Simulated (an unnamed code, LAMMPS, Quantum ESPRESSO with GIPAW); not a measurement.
# P6B6O24: which units give the 11B lines?

The model is a borophosphate glass of 36 atoms, P6B6O24, relaxed by DFT. Its 11B parameters were calculated by GIPAW (PBE, shifts against BF3·OEt2), field gradients by PAW.

Simulated spectrum: 11B fast MAS, 14.1 T (192.6 MHz), central transition to second order, lines broadened by 1.2 ppm; rigid lattice, with dipolar and J couplings and satellite transitions left out.

δ (ppm), intensity and a bar:
```
     14.7       0.00 
     13.9       0.00 
     13.1       0.00 
     12.4       0.00 
     11.6       0.00 
     10.8       0.00 
     10.1       0.01 
      9.3       0.04 #
      8.5       0.08 ##
      7.8       0.10 ###
      7.0       0.13 ####
      6.2       0.15 ####
      5.5       0.18 ######
      4.7       0.23 #######
      3.9       0.25 #######
      3.1       0.26 ########
      2.8       0.26 ########
      2.4       0.25 #######
      1.6       0.16 #####
      0.8       0.10 ###
      0.1       0.08 ##
     -0.7       0.06 ##
     -1.5       0.10 ###
     -2.2       0.37 ###########
     -3.0       0.57 #################
     -3.8       0.82 #########################
     -4.4       1.00 ##############################
     -4.5       1.00 ##############################
     -5.3       0.85 ##########################
     -6.1       0.29 #########
     -6.8       0.06 ##
     -7.6       0.02 #
     -8.4       0.01 
     -9.1       0.01 
     -9.9       0.01 
    -10.7       0.00 
    -11.5       0.00 
    -12.2       0.00
```

Well-separated maxima, weaker and overlapping ones left out (ppm: height): 2.8: 0.26, -4.4: 1.00.

| line | δ_iso (ppm) | span on the shift scale (ppm) | \|C_Q\| (MHz) | η_Q |
| --- | --- | --- | --- | --- |
| 1 | 9.6 | 48.5 | 2.39 | 0.46 |
| 2 | 5.8 | 51.9 | 1.97 | 0.73 |
| 3 | -2.0 | 18.7 | 0.92 | 0.91 |
| 4 | -3.2 | 38.9 | 1.43 | 0.29 |
| 5 | -3.8 | 10.8 | 0.77 | 0.14 |
| 6 | -4.8 | 15.7 | 0.71 | 0.83 |

Q: Sort the B atoms by their surroundings.

In the model: B[3]: lines 1, 2; B[4]: lines 3, 4, 5, 6. The classes stand apart in shift or in quadrupolar coupling.

| atom | surroundings | further | mean bond (Å) | bridge angle (°) | δ_iso (ppm) |
| --- | --- | --- | --- | --- | --- |
| B10 | B[3] | next 1 B, 2 P | 1.383 | 134 | 9.6 |
| B9 | B[3] | next 1 B, 2 P | 1.381 | 142 | 5.8 |
| B7 | B[4] | next 2 B, 2 P | 1.490 | 136 | -2.0 |
| B12 | B[4] | next 1 B, 3 P | 1.480 | 133 | -3.2 |
| B8 | B[4] | next 4 P | 1.480 | 137 | -3.8 |
| B11 | B[4] | next 1 B, 3 P | 1.478 | 143 | -4.8 |

Higher coordination shields B: the mean shift drops by 11 ppm for each further neighbour. Planar BO3 has the far larger coupling (P_Q 2.3 against 1.0 MHz), which broadens its line and pulls it towards the narrow BO4 line, the more so the weaker the magnet. The shares of structural units belong to this one small cell, cooled at 20 K/ps, and are not those of a real glass; strain and the lack of motion tend to raise C_Q of tetrahedral and modifier sites. The response used a single k-point, (¼, ¼, ¼). In tests on three oxide cells of about 25 atoms that left errors of 1 to 3.5 ppm on Si and Al, under 1 ppm on B, Li and H and 5 to 12 ppm on O (r.m.s., against a shifted 2×2×2 mesh); other nuclei were not tested. Spans missed by up to 10 ppm on Si and Al and by tens of ppm on O, so none are given for anions. The reference line of 11B has a scatter of 0.19 ppm.

Wall times in the study that this comes from, which may hold more runs than are used here (PBE, BPO4, 36 atoms), on shared hosts:

| program | run | k-mesh | cutoff | hardware | wall time |
| --- | --- | --- | --- | --- | --- |
| unnamed code | SCF and fields at the nuclei | 2×2×2 | 420 eV | 4 threads of Arm Neoverse V1 | 15 s |

Each time is that of one step. Some steps read the files of earlier runs, which need not all be listed here.

[Logs are printed without paths, hosts, clocks, repeated set-up lines and the standing remarks that a program may print on its own settings, such as how far it seeks lower states.]

[Hosts, paths, dates, database ids (printed as entryN), source tags and the programs' standing remarks are cut or masked in the printed files.]

[Where a shifted k mesh is named, it is that of the shielding runs; field gradients and relaxations by the unnamed code can have run on the unshifted mesh.]

[This study's Quantum ESPRESSO runs used a patched development version (8.0dev).]
